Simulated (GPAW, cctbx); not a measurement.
# Reading charge transfer from structure factors

NaCl, Fm-3m (no. 225), a = 5.6818 Å, b = 5.6818 Å, c = 5.6818 Å, α = 90.00°, β = 90.00°, γ = 90.00°.

```csv
atom,mult.,x,y,z
Cl1,4,1/2,0,0
Na1,4,0,0,0
```

The structure was built from the rock-salt structure type, with a starting volume within about 10 % of a database entry's, and then relaxed; it need not be the stable form.

Absolute values of the static structure factors of the conventional cell from DFT (PBE, GPAW) against free spherical atoms, in electrons:

| hkl | d (Å) | free atoms | crystal |
| --- | --- | --- | --- |
| 111 | 3.280 | 18.16 | 18.97 |
| 020 | 2.841 | 85.60 | 86.15 |
| 022 | 2.009 | 73.12 | 73.06 |
| 131 | 1.713 | 11.14 | 10.88 |
| 222 | 1.640 | 65.13 | 64.94 |
| 040 | 1.420 | 59.45 | 59.42 |
| 133 | 1.304 | 10.81 | 10.67 |
| 042 | 1.270 | 55.15 | 55.09 |
| 242 | 1.160 | 51.72 | 51.67 |
| 333 | 1.093 | 11.55 | 11.50 |

**Question.** Which way does charge move, and which reflections show it best?

Project each element's phase sum on the total phase. At low angle |F| should rise if density moves to atoms that scatter in phase and fall if it moves to atoms that scatter against it.

| hkl | Cl in phase | Na in phase | change (e) | (%) |
| --- | --- | --- | --- | --- |
| 111 | +4.0 | -4.0 | +0.81 | +4.5 |
| 020 | +4.0 | +4.0 | +0.55 | +0.6 |
| 022 | +4.0 | +4.0 | -0.07 | -0.1 |
| 131 | +4.0 | -4.0 | -0.25 | -2.3 |
| 222 | +4.0 | +4.0 | -0.19 | -0.3 |
| 040 | +4.0 | +4.0 | -0.04 | -0.1 |
| 133 | +4.0 | -4.0 | -0.14 | -1.3 |
| 042 | +4.0 | +4.0 | -0.06 | -0.1 |

Low-angle reflections that set elements apart and change by more than 0.05 e: 111 and 131. The real-space density gives Voronoi charges Cl -0.26, Na +0.26 e. The signs that these charges predict hold for 111 and fail for 131, so the simple rule can't give the direction here. The reflections see the density near the nuclei and the atoms' change of size and shape; Voronoi cells count what crosses the midplanes.

Measured cost of the runs behind these results (NaCl), on shared hosts:

| program | run | level | atoms | k-mesh | cutoff | hardware | wall time |
| --- | --- | --- | --- | --- | --- | --- | --- |
| GPAW | relaxation | PBE | 2 | 4×4×4 | 570 eV | 4 MPI ranks of Arm Neoverse N1 | 11 s |
| GPAW | SCF and density | PBE | 2 | 6×6×6 | 450 eV | 4 MPI ranks of Arm Neoverse N1 | 6.2 s |
| cctbx | structure factors | – | – | – | – | 1 thread of Arm Neoverse N1 | 0.44 s |

Each time is that of one step. Some steps read the files of earlier runs, which need not all be listed here.

[Outputs are excerpts: Python notices, other lines and further rows are left out; steps that failed or that the build refused (PBEsol, TPSS) are not shown.]

[Logs are printed without paths, hosts, clocks, repeated set-up lines and the standing remarks that a program may print on its own settings, such as how far it seeks lower states.]
